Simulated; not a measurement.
# 1T-HgF2 monolayer in a perpendicular field, part 2 of 2

What dipole does a perpendicular field induce in the 1T-HgF2 monolayer, and does the gap follow? A positive field points along +c.

Plane-wave DFT, PBE-D3(BJ), built-in PAW (the session's first sound run).

So far. Step 17 (Same geometry, cutoff 500 eV, functional r2SCAN (run 2)): The dipole is -0.0156 e·Å.

### Step 18. Response at this level

This step: plane-wave DFT, r2SCAN, built-in PAW; response to a field along the normal, atoms held.

The induced dipole is that of a conductor 2.43 Å thick.

### Step 19. Same geometry, cutoff 420 eV, functional HSE06

This step: plane-wave DFT, HSE06, built-in PAW.

The geometry is kept and the functional is HSE06; other changes against the main runs: SCF threshold 1.0e-10 → 1.0e-09 eV, k-mesh 18×18×1 → 12×12×1 and no dispersion term, which doesn't act on the electrons.

The input, input.yaml:

```yaml
crystal:
  lattice:
    - [3.6658962424, 0.0, 0.0]
    - [-1.8329481212, 3.1747592735, 0.0]
    - [0.0, 0.0, 20.0292834572]
  atoms:
    - { symbol: F, position: [0.6666666667, 0.3333333333, 0.4493420855] }
    - { symbol: Hg, position: [0.0, 0.0, 0.5] }
    - { symbol: F, position: [0.3333333333, 0.6666666667, 0.5506579145] }
kpoints:
  mp_grid: { grid: [12, 12, 1] }
hamiltonian:
  xc: hse06
scf:
  occupations: { method: fermi_dirac, width: 0.05 }
  convergence: { dr2_threshold: 1.0e-09 }
efield:
  axis: 3
  dipole_correction: true
  ramp_position: 0.9136
  ramp_width: 0.1727
  amplitude: 0.1
output:
  write_potential: true
  write_density: true
  volumetric_format: npy
```

Launch:

```
> dft run input.yaml --threads 2 --pin off --max-ram 3072MiB --backend cpu --events-out ev --progress --plain --runs-dir out
```

The job ended after 4.1 min (2 threads of Intel Xeon Platinum 8375C at 2.90GHz (Ice Lake), shared host; peak memory 2.4 GiB).

The dipole is 0.0151 e·Å.

### Step 20. Same geometry, cutoff 420 eV, functional HSE06 (run 2)

Edit input.yaml of step 19 so:

```diff
@@ -21,3 +21,3 @@
   ramp_width: 0.1727
-  amplitude: 0.1
+  amplitude: -0.1
 output:
```

The job ended after 5.8 min (2 threads; peak memory 2.3 GiB).

The dipole is -0.0151 e·Å.

### Step 21. The series together

Times are for 2 threads of Intel Xeon Platinum 8375C at 2.90GHz (Ice Lake), shared host. The series side by side:

```tsv
no.	functional	field	dipole along the normal (e·Å)	time	memory (GiB)
1	lda	0.1 V/Å	0.01620	5.3 s	0.47
2	lda	-0.1 V/Å	-0.01620	4.6 s	0.47
3	pbe	0.1 V/Å	0.01616	5.4 s	0.47
4	pbe	-0.1 V/Å	-0.01616	4.5 s	0.48
5	r2scan	0.1 V/Å	0.01563	19 s	0.82
6	r2scan	-0.1 V/Å	-0.01563	16 s	0.82
7	hse06	0.1 V/Å	0.01512	4.1 min	2.4
8	hse06	-0.1 V/Å	-0.01512	5.8 min	2.3
```

### Step 22. Response at this level

This step: plane-wave DFT, HSE06, built-in PAW; response to a field along the normal, atoms held.

The induced dipole is that of a conductor 2.35 Å thick.

### Step 23. Varying the input: scf.n_extra_bands = 1

This step: plane-wave DFT, PBE-D3(BJ), built-in PAW.

A run with a changed input: it repeats the earlier run at 0.05 V/Å with scf.n_extra_bands to 1.

input.yaml, the sections that differ from step 20:

```yaml
kpoints:
  mp_grid: { grid: [18, 18, 1] }
  band_path:
    path: [[0, 0, 0], [0.5, 0, 0], [0.33333333, 0.33333333, 0], [0, 0, 0]]
    npoints: 16
hamiltonian:
  xc: pbe
  dispersion: d3bj
scf:
  occupations: { method: fermi_dirac, width: 0.05 }
  convergence: { dr2_threshold: 1.0e-10 }
  n_extra_bands: 1
efield:
  axis: 3
  dipole_correction: true
  ramp_position: 0.97
  ramp_width: 0.06
  amplitude: 0.05
# crystal, output: as in step 20
```

Elapsed: 8.6 s, on 2 threads; peak memory 0.53 GiB.

Numbers from this step:

```yaml
gap_on_the_k_mesh: 1.860 eV
dipole_along_the_normal: 0.008079 e·Å
gap_along_the_path: 1.860 eV
smallest_direct_gap_along_the_path: 1.860 eV
gap_the_smaller_of_path_and_mesh: 1.860 eV
```

The electronic bands at the labelled points (eV, zero at the Fermi level of the run, which the smearing sets inside the gap):

```tsv
point	band 14	band 15	band 16	band 17	band 18
Γ	-2.89	-2.52	-0.99	-0.99	0.87
halfway	-2.72	-2.39	-1.62	-1.13	2.14
M	-3.53	-2.71	-1.69	-1.14	3.60
halfway	-3.04	-2.77	-1.69	-1.35	3.73
K	-2.95	-2.94	-1.60	-1.60	3.90
halfway	-2.78	-2.40	-1.67	-1.25	2.47
Γ	-2.89	-2.52	-0.99	-0.99	0.87
```

```tsv
quantity	this run	earlier run	difference
dipole along the normal (e·Å)	0.008079	0.008078	9.6e-7
gap along the path (eV)	1.860	1.860	1.0e-6
smallest direct gap along the path (eV)	1.860	1.860	1.0e-6
gap on the k-mesh (eV)	1.860	1.860	7.9e-7
```

Nothing in the table moves by 0.01 in its unit (for the dipole 0.5 % and 5e-5 e·Å).

### Step 24. Varying the input

Another changed input: it repeats the earlier run at 0.05 V/Å with kpoints.mp_grid.grid from [18, 18, 1] to [6, 6, 1].

Edit input.yaml of step 23 so:

```diff
@@ -10,3 +10,3 @@
 kpoints:
-  mp_grid: { grid: [18, 18, 1] }
+  mp_grid: { grid: [6, 6, 1] }
   band_path:
@@ -20,3 +20,2 @@
   convergence: { dr2_threshold: 1.0e-10 }
-  n_extra_bands: 1
 efield:
```

Elapsed: 4.9 s, on 2 threads; peak memory 0.45 GiB; 9.5 s of CPU time.

```tsv
quantity	this run	earlier run	difference
dipole along the normal (e·Å)	0.008078	0.008078	-5.1e-8
gap along the path (eV)	1.860	1.860	-1.8e-5
smallest direct gap along the path (eV)	1.860	1.860	-1.8e-5
gap on the k-mesh (eV)	1.860	1.860	-1.9e-5
```

Nothing in the table moves by 0.01 in its unit (for the dipole 0.5 % and 5e-5 e·Å).

The change did no harm here.

### Step 25. Summary of results

```
gap without field                          : 1.86 eV
ionisation energy, upper face              : 8.18 eV
electron affinity, upper face              : 6.32 eV
equivalent conductor thickness, atoms held : 2.51 Å
equivalent conductor thickness, LDA        : 2.52 Å
equivalent conductor thickness, PBE        : 2.51 Å
equivalent conductor thickness, r2SCAN     : 2.43 Å
equivalent conductor thickness, HSE06      : 2.35 Å
```

In words: The induced dipole equals that of a perfect conductor 2.51 Å thick, while the outer atoms lie 2.03 Å apart; an out-of-plane ε follows only once a thickness t is chosen, by 1 − 1/ε = 2.51 Å / t. The gap stays within 0.01 eV of 1.86 eV over the fields run, up to 0.3 V/Å in size. Across the functionals the thickness runs from 2.35 to 2.52 Å; those runs use a coarser k-mesh, so they are to be compared with each other. Semilocal functionals give gaps that are too small, and excitons are not included. Spin-orbit coupling is left out, which matters for the bands of elements this heavy.

[Logs are printed without paths, hosts, clocks, repeated set-up lines and the standing remarks that a program may print on its own settings, such as how far it seeks lower states.]

[Hosts, paths, dates, database ids (printed as entryN), source tags and the programs' standing remarks are cut or masked in the printed files.]

[Maps of the electrostatic potential energy from the program leave out the sawtooth potential of an applied field or a dipole correction, so their vacuum need not be flat; planar profiles and work functions include it.]
